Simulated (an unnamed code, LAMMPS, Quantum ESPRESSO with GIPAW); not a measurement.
# 29Si and 17O NMR of a model of silicate glass, part 2 of 3

LAMMPS, the unnamed code and Quantum ESPRESSO with GIPAW; PBE.

So far: Making the glass; Relaxation by DFT.

## 2. Relaxation by DFT (continued)

Level of this step: DFT, PBE, plane waves, PAW, scalar-relativistic, relaxation; PAW set soft_1 (unnamed code).

The steps of the relaxation:

```
step  energy less that of the first step (eV)  largest force component (eV/Å)  pressure (GPa)  volume (Å³)
   1                                   0.0000                          2.6508            6.04       430.36
   2                                  -1.3304                          1.4613            3.58       431.79
   3                                  -1.8570                          0.6771           -0.02       438.77
   4                                  -2.0543                          0.4684            0.08       437.87
   5                                  -2.1021                          0.4265            0.12       439.81
   6                                  -2.1377                          0.1693           -0.06       440.51
   7                                  -2.1207                          0.2664           -0.25       447.41
   8                                  -2.1481                          0.0731            0.03       442.82
   9                                  -2.1441                          0.1372           -0.15       444.53
  10                                  -2.1511                          0.0515            0.03       443.69
  11                                  -2.1513                          0.0509            0.01       444.39
  12                                  -2.1484                          0.0349            0.03       446.01
 13*                                  -2.2054                          0.0345            0.24       446.01
  14                                  -2.2036                          0.0638           -0.01       447.85
  15                                  -2.2014                          0.0724           -0.04       450.04
  16                                  -2.2003                          0.0621           -0.03       451.21
  17                                  -2.2005                          0.0431            0.02       451.42
  18                                  -2.1974                          0.0413           -0.03       452.33
  19                                  -2.1999                          0.0263            0.01       451.97
 20*                                  -2.2133                          0.0264            0.03       451.97
```

Relaxation steps marked * repeat the geometry before them on a plane-wave basis chosen anew for their cell, so energy and pressure can jump there. Relaxation steps 7, 9, 18 were tried and not accepted.

```
     cell as run  before  after  change
           a (Å)   7.550  7.918  +4.9 %
           b (Å)   7.550  7.566  +0.2 %
           c (Å)   7.550  7.549  -0.0 %
           α (°)   90.00  90.67  +0.7 %
           β (°)   90.00  89.51  -0.5 %
           γ (°)   90.00  88.41  -1.8 %
volume (Å³/atom)   13.45  14.12  +5.0 %
```

The atoms that moved most (Å, as changes of fractional coordinates times the final cell):

```
atom      dx      dy      dz  length
Ca11  -0.260   0.515   0.467   0.742
 O24   0.268  -0.280  -0.292   0.486
 O27   0.232  -0.201   0.309   0.436
 O25  -0.154   0.233  -0.222   0.357
 Ca9  -0.019  -0.294   0.193   0.352
 Si6  -0.248   0.083  -0.226   0.345
 O30   0.105  -0.217   0.170   0.295
 Si8   0.105  -0.096   0.250   0.287
```

Final coordinates:

```xyz
32
Lattice="7.9171 0.1076 0.0335 0.1076 7.5647 -0.0446 0.0335 -0.0446 7.5484" Properties=species:S:1:pos:R:3 pbc="T T T"
Si    4.2071    5.6590    0.3313
Si    4.1137    6.1894    3.5287
Si    2.3043    2.1955    2.4872
Si    7.2595    6.1055    7.5114
Si    6.3695    4.0231    3.7990
Si    3.4149    2.5793    7.1922
Si    4.5054    1.6556    4.5213
Si    7.8457    3.4684    1.2215
Ca    1.3560    0.2543    0.5308
Ca    1.7664    4.9630    5.8653
Ca   -0.1618    2.2791    5.9009
Ca    0.4942    6.5876    3.4901
O     4.1280    4.0255    0.0084
O     3.3914    2.5341    3.6813
O     5.9537    2.4646    4.3186
O     4.3538    1.6911    6.1580
O     2.6159    5.9642    4.0532
O     5.1813    5.0824    4.1488
O     7.7397    4.3652    4.5765
O     5.6590    6.1191    7.2453
O     6.5998    3.9190    2.1888
O     1.3631    3.4949    2.0452
O     2.9606    6.2878    7.2012
O     1.3992    0.9303    2.8675
O     2.0021    2.7406    6.4315
O     7.8170    4.4908    7.4708
O     7.6575    2.0369    0.5356
O     7.7384    6.6455    1.4178
O     3.1527    1.8020    1.0774
O     8.0797    6.8933    6.3114
O     4.2178    6.0187    1.9182
O     4.6298    0.1274    3.9823
```

## 3. Electric field gradients

Quadrupolar couplings follow from the ground-state density, with its shape near the nuclei restored by PAW, so they come from a single point.

This step: DFT, PBE, plane waves, PAW, scalar-relativistic, field gradients; PAW set soft_1, on the relaxed atoms.

Input file input.yaml:

```yaml
crystal:
  lattice:
    - [7.91706306, 0.10764218, 0.03346118]
    - [0.10764218, 7.56474653, -0.04459407]
    - [0.03346118, -0.04459407, 7.54844688]
  atoms:
    - { symbol: Si, position: [0.52113082, 0.74093224, 0.04596038] }
    - { symbol: Si, position: [0.50655439, 0.81375228, 0.47002924] }
[... 24 atom lines left out ...]
    - { symbol: O, position: [0.96344194, 0.25595696, 0.06819915] }
    - { symbol: O, position: [0.96486385, 0.86586634, 0.18866145] }
    - { symbol: O, position: [0.39444269, 0.23343233, 0.14235853] }
    - { symbol: O, position: [1.00474769, 0.90187246, 0.83698998] }
    - { symbol: O, position: [0.52092381, 0.78972719, 0.25647897] }
    - { symbol: O, position: [0.58240423, 0.01164971, 0.52505711] }
  symmetry: { detect: false }
kpoints:
  mp_grid: { grid: [2, 2, 2] }
scf:
  occupations: { method: fixed }
hamiltonian:
  xc: pbe
  pseudopotentials: { kind: paw, frozen_core: stored, paw: { folder: soft_1 } }
output:
  forces: true
  stress: true
  efg: { quadrupole_moments_barn: { Ca: -0.0408, O: -0.02558 } }
  write_density: true
  write_potential: true
  elf: true
  volumetric_format: npy
```

On the command line:

```
$ dft run input.yaml --threads 4 --pin off --max-ram 14336MiB --backend cpu --events-out ev --progress --plain --runs-dir out
```

Numbers of over 12 decimals in the logs are rounded to 6 here.

The program printed:

```text
[... set-up, SCF cycles and energies left out ...]
--- PAW observables at the nuclei: V_zz in 10²¹ V/m², potentials from the cell's mean, atoms counted from 1 ---
  atom   1  Si V_zz =    -3.152779   η = 0.3818   by run symmetry: not_imposed
            electrostatic potential = -1355.498761 V   contact ρ = none
  atom   2  Si V_zz =    -3.158016   η = 0.2316   by run symmetry: not_imposed
            electrostatic potential = -1355.089755 V   contact ρ = none
  atom   3  Si V_zz =    +2.875771   η = 0.5713   by run symmetry: not_imposed
            electrostatic potential = -1355.037222 V   contact ρ = none
  atom   4  Si V_zz =    +3.248549   η = 0.2667   by run symmetry: not_imposed
            electrostatic potential = -1355.827500 V   contact ρ = none
  atom   5  Si V_zz =    +2.433247   η = 0.8091   by run symmetry: not_imposed
            electrostatic potential = -1355.149494 V   contact ρ = none
  atom   6  Si V_zz =    -1.894845   η = 0.5309   by run symmetry: not_imposed
            electrostatic potential = -1355.069070 V   contact ρ = none
  atom   7  Si V_zz =    +1.593933   η = 0.7174   by run symmetry: not_imposed
            electrostatic potential = -1354.275922 V   contact ρ = none
  atom   8  Si V_zz =    -3.006175   η = 0.1969   by run symmetry: not_imposed
            electrostatic potential = -1355.353848 V   contact ρ = none
  atom   9  Ca V_zz =    +5.042918   η = 0.6941   by run symmetry: not_imposed   C_q = -4.9750 MHz
            electrostatic potential = -2213.433463 V   contact ρ = none
  atom  10  Ca V_zz =    -3.740508   η = 0.8087   by run symmetry: not_imposed   C_q = +3.6902 MHz
            electrostatic potential = -2213.237493 V   contact ρ = none
  atom  11  Ca V_zz =    -6.129385   η = 0.9383   by run symmetry: not_imposed   C_q = +6.0469 MHz
            electrostatic potential = -2212.073375 V   contact ρ = none
  atom  12  Ca V_zz =    +4.702933   η = 0.4755   by run symmetry: not_imposed   C_q = -4.6396 MHz
            electrostatic potential = -2212.176543 V   contact ρ = none
  atom  13  O  V_zz =   +10.296987   η = 0.0819   by run symmetry: not_imposed   C_q = -6.3689 MHz
            electrostatic potential = -619.482815 V   contact ρ = none
  atom  14  O  V_zz =   +10.083960   η = 0.2728   by run symmetry: not_imposed   C_q = -6.2371 MHz
            electrostatic potential = -619.065012 V   contact ρ = none
  atom  15  O  V_zz =    +8.799406   η = 0.5808   by run symmetry: not_imposed   C_q = -5.4426 MHz
            electrostatic potential = -618.803419 V   contact ρ = none
  atom  16  O  V_zz =    +9.774375   η = 0.3441   by run symmetry: not_imposed   C_q = -6.0457 MHz
            electrostatic potential = -619.263254 V   contact ρ = none
  atom  17  O  V_zz =    +6.418886   η = 0.1998   by run symmetry: not_imposed   C_q = -3.9702 MHz
            electrostatic potential = -620.727987 V   contact ρ = none
  atom  18  O  V_zz =   +10.201357   η = 0.1682   by run symmetry: not_imposed   C_q = -6.3098 MHz
            electrostatic potential = -619.476229 V   contact ρ = none
  atom  19  O  V_zz =    +5.153957   η = 0.9970   by run symmetry: not_imposed   C_q = -3.1878 MHz
            electrostatic potential = -620.358153 V   contact ρ = none
  atom  20  O  V_zz =    +9.634278   η = 0.2474   by run symmetry: not_imposed   C_q = -5.9590 MHz
            electrostatic potential = -619.883567 V   contact ρ = none
  atom  21  O  V_zz =    +9.025550   η = 0.2541   by run symmetry: not_imposed   C_q = -5.5825 MHz
            electrostatic potential = -619.542903 V   contact ρ = none
  atom  22  O  V_zz =    +9.520488   η = 0.3982   by run symmetry: not_imposed   C_q = -5.8886 MHz
            electrostatic potential = -619.415496 V   contact ρ = none
  atom  23  O  V_zz =    +4.903383   η = 0.1078   by run symmetry: not_imposed   C_q = -3.0328 MHz
            electrostatic potential = -621.026581 V   contact ρ = none
  atom  24  O  V_zz =    +5.204567   η = 0.7672   by run symmetry: not_imposed   C_q = -3.2191 MHz
            electrostatic potential = -620.608783 V   contact ρ = none
  atom  25  O  V_zz =    +5.478276   η = 0.7444   by run symmetry: not_imposed   C_q = -3.3884 MHz
            electrostatic potential = -620.443102 V   contact ρ = none
  atom  26  O  V_zz =    +7.850817   η = 0.4508   by run symmetry: not_imposed   C_q = -4.8559 MHz
            electrostatic potential = -619.382497 V   contact ρ = none
  atom  27  O  V_zz =    +5.182174   η = 0.2505   by run symmetry: not_imposed   C_q = -3.2053 MHz
            electrostatic potential = -620.924328 V   contact ρ = none
  atom  28  O  V_zz =    +5.663917   η = 0.3495   by run symmetry: not_imposed   C_q = -3.5033 MHz
            electrostatic potential = -620.937532 V   contact ρ = none
  atom  29  O  V_zz =    +9.315074   η = 0.1943   by run symmetry: not_imposed   C_q = -5.7616 MHz
            electrostatic potential = -619.169910 V   contact ρ = none
  atom  30  O  V_zz =    +5.896854   η = 0.2704   by run symmetry: not_imposed   C_q = -3.6473 MHz
            electrostatic potential = -620.423583 V   contact ρ = none
  atom  31  O  V_zz =   +10.847728   η = 0.0993   by run symmetry: not_imposed   C_q = -6.7096 MHz
            electrostatic potential = -619.822808 V   contact ρ = none
  atom  32  O  V_zz =   +10.933095   η = 0.2056   by run symmetry: not_imposed   C_q = -6.7624 MHz
            electrostatic potential = -619.203370 V   contact ρ = none
--- Band table (eV; the first three rows and the last of 8) ---
[...]
```

The job ended after 17 s (4 threads of Arm Neoverse V1, shared host; peak memory 1.5 GiB).

The largest coupling is 6.8 MHz, on O32 (bridging Si-O-Si).

## 4. The SCF step for GIPAW

gipaw.x reads the ground state of pw.x, so the SCF is repeated there with files that carry the core reconstruction and a tight threshold.

A patched development version of Quantum ESPRESSO. The PAW files were made with ld1.x from the pslibrary 1.0.0 recipes, with GIPAW reconstruction switched on.

Input file scf.in:

```
&control
  calculation = 'scf'
  prefix = 'x'
  outdir = './tmp/'
  pseudo_dir = './'
/
&system
  ibrav = 0
  nat = 32
  ntyp = 3
  ecutwfc = 50
  ecutrho = 330
  nbnd = 96
  nosym = .true.
/
&electrons
  conv_thr = 1.0d-09
  mixing_beta = 0.7
  electron_maxstep = 100
/
ATOMIC_SPECIES
  Si 28.085 Si.pbe-n-kjpaw_psl.1.0.0-gipaw.UPF
  Ca 40.078 Ca.pbe-spn-kjpaw_psl.1.0.0-gipaw.UPF
  O 15.999 O.pbe-n-kjpaw_psl.1.0.0-gipaw.UPF
CELL_PARAMETERS angstrom
  7.91706306 0.10764218 0.03346118
  0.10764218 7.56474653 -0.04459407
  0.03346118 -0.04459407 7.54844688
ATOMIC_POSITIONS crystal
  Si 0.52113082 0.74093224 0.04596038
  Si 0.50655439 0.81375228 0.47002924
  Si 0.28574901 0.28811237 0.32993983
  Si 0.90186045 0.80013655 0.99582500
  Si 0.79528204 0.52346755 0.50285065
  Si 0.42267674 0.34057122 0.95294155
  Si 0.56363554 0.21436475 0.59773730
  Si 0.98425851 0.44543170 0.16009391
  Ca 0.17055269 0.03159626 0.06974562
  Ca 0.21087035 0.65766385 0.77997213
  Ca -0.02791912 0.30629889 0.78366495
  Ca 0.04858085 0.87288596 0.46730014
  O 0.51426139 0.52483384 0.00193342
  O 0.42178994 0.33186518 0.48777458
  O 0.74526849 0.31855976 0.57069548
  O 0.54347956 0.22061832 0.81469150
  O 0.31742692 0.78708918 0.54020158
  O 0.64305981 0.66594571 0.55071137
  O 0.96732666 0.56685362 0.60534607
  O 0.69978262 0.80460327 0.96149228
  O 0.82549263 0.50802224 0.28930983
  O 0.16474224 0.46126559 0.27293214
  O 0.35859566 0.83174409 0.95732045
  O 0.17345583 0.12274427 0.37983653
  O 0.24433483 0.36383418 0.85309307
  O 0.97521594 0.58560615 0.98885282
  O 0.96344194 0.25595696 0.06819915
  O 0.96486385 0.86586634 0.18866145
  O 0.39444269 0.23343233 0.14235853
  O 1.00474769 0.90187246 0.83698998
  O 0.52092381 0.78972719 0.25647897
  O 0.58240423 0.01164971 0.52505711
K_POINTS automatic
  2 2 2 1 1 1
```

On the command line:

```
$ mpirun -np 4 pw.x -nk 2 -in scf.in > scf.out
```

The program printed:

```text
bravais-lattice index     =            0
     lattice parameter (alat)  =      14.9626  a.u.
     unit-cell volume          =    3050.0368 (a.u.)^3
     number of atoms/cell      =           32
     number of atomic types    =            3
     number of electrons       =       192.00
     number of Kohn-Sham states=           96
     kinetic-energy cutoff     =      50.0000  Ry
     charge density cutoff     =     330.0000  Ry
     scf convergence threshold =      1.0E-09
     mixing beta               =       0.7000
     number of iterations used =            8  plain     mixing
     Exchange-correlation= SLA-PW-PBX-PBC
                           (   1   4   3   4   0   0   0)
[...]
Si                4.00    28.08500     Si( 1.00)
     Ca               10.00    40.07800     Ca( 1.00)
     O                 6.00    15.99900     O ( 1.00)

     No symmetry found
[...]
number of k points=     4
[...]
Dense  grid:   308777 G-vectors     FFT dimensions: (  90,  90,  90)

     Smooth grid:   145667 G-vectors     FFT dimensions: (  72,  72,  72)

     Check: negative core charge=   -0.000003

     Initial potential from superposition of free atoms

     starting charge     191.9761, renormalised to     192.0000
     Starting wfcs are  144 randomized atomic wfcs

     Self-consistent Calculation

     iteration #  1     ecut=    50.00 Ry     beta= 0.70
     Davidson diagonalization with overlap
     ethr =  1.00E-02,  avg # of iterations =  2.0

     total energy              =   -1737.39296604 Ry
     estimated scf accuracy    <      10.80557767 Ry

     iteration #  2     ecut=    50.00 Ry     beta= 0.70
     Davidson diagonalization with overlap
     ethr =  5.63E-03,  avg # of iterations =  6.5

     total energy              =   -1743.26926226 Ry
     estimated scf accuracy    <       8.75340784 Ry

     iteration #  3     ecut=    50.00 Ry     beta= 0.70
     Davidson diagonalization with overlap
     ethr =  4.56E-03,  avg # of iterations =  2.0

     total energy              =   -1742.56961634 Ry
     estimated scf accuracy    <       2.22831782 Ry

     iteration #  4     ecut=    50.00 Ry     beta= 0.70
     Davidson diagonalization with overlap
     ethr =  1.16E-03,  avg # of iterations =  6.5

     total energy              =   -1745.64104470 Ry
     estimated scf accuracy    <       2.59572217 Ry

     iteration #  5     ecut=    50.00 Ry     beta= 0.70
     Davidson diagonalization with overlap
     ethr =  1.16E-03,  avg # of iterations =  2.0

     total energy              =   -1745.40501620 Ry
     estimated scf accuracy    <       2.54404148 Ry

     iteration #  6     ecut=    50.00 Ry     beta= 0.70
     Davidson diagonalization with overlap
     ethr =  1.16E-03,  avg # of iterations =  1.0

     total energy              =   -1743.85559540 Ry
     estimated scf accuracy    <       2.08194517 Ry

[...]
total energy              =   -1744.92522445 Ry
[...]
iteration # 39     ecut=    50.00 Ry     beta= 0.70
     Davidson diagonalization with overlap
     ethr =  1.18E-12,  avg # of iterations =  8.0

     total energy              =   -1744.92522445 Ry
     estimated scf accuracy    <          3.1E-09 Ry

     iteration # 40     ecut=    50.00 Ry     beta= 0.70
     Davidson diagonalization with overlap
     ethr =  1.18E-12,  avg # of iterations =  2.0

     total energy              =   -1744.92522445 Ry
     estimated scf accuracy    <          1.6E-09 Ry

     iteration # 41     ecut=    50.00 Ry     beta= 0.70
     Davidson diagonalization with overlap
     ethr =  8.42E-13,  avg # of iterations =  6.0

     End of self-consistent calculation
     [one-electron energies left out]

!    total energy              =   -1744.92522445 Ry
     total all-electron energy =    -13097.713954 Ry
     estimated scf accuracy    <          9.9E-10 Ry

     The total energy is the sum of the following terms:
     one-electron contribution =    -506.57312460 Ry
     hartree contribution      =     354.33214178 Ry
     xc contribution           =    -250.76473498 Ry
     ewald contribution        =    -625.90664209 Ry
     one-center paw contrib.   =    -716.01286456 Ry

     convergence has been achieved in  41 iterations
[...]
JOB DONE.
```

(Part 2 of 3 ends here.)

[Banner, clock, file and message-heading lines were taken out of the pw.x and gipaw.x logs.]

[Logs are printed without paths, hosts, clocks, repeated set-up lines and the standing remarks that a program may print on its own settings, such as how far it seeks lower states.]

[Hosts, paths, dates, database ids (printed as entryN), source tags and the programs' standing remarks are cut or masked in the printed files.]

[Where a shifted k mesh is named, it is that of the shielding runs; field gradients and relaxations by the unnamed code can have run on the unshifted mesh.]

[This study's Quantum ESPRESSO runs used a patched development version (8.0dev).]
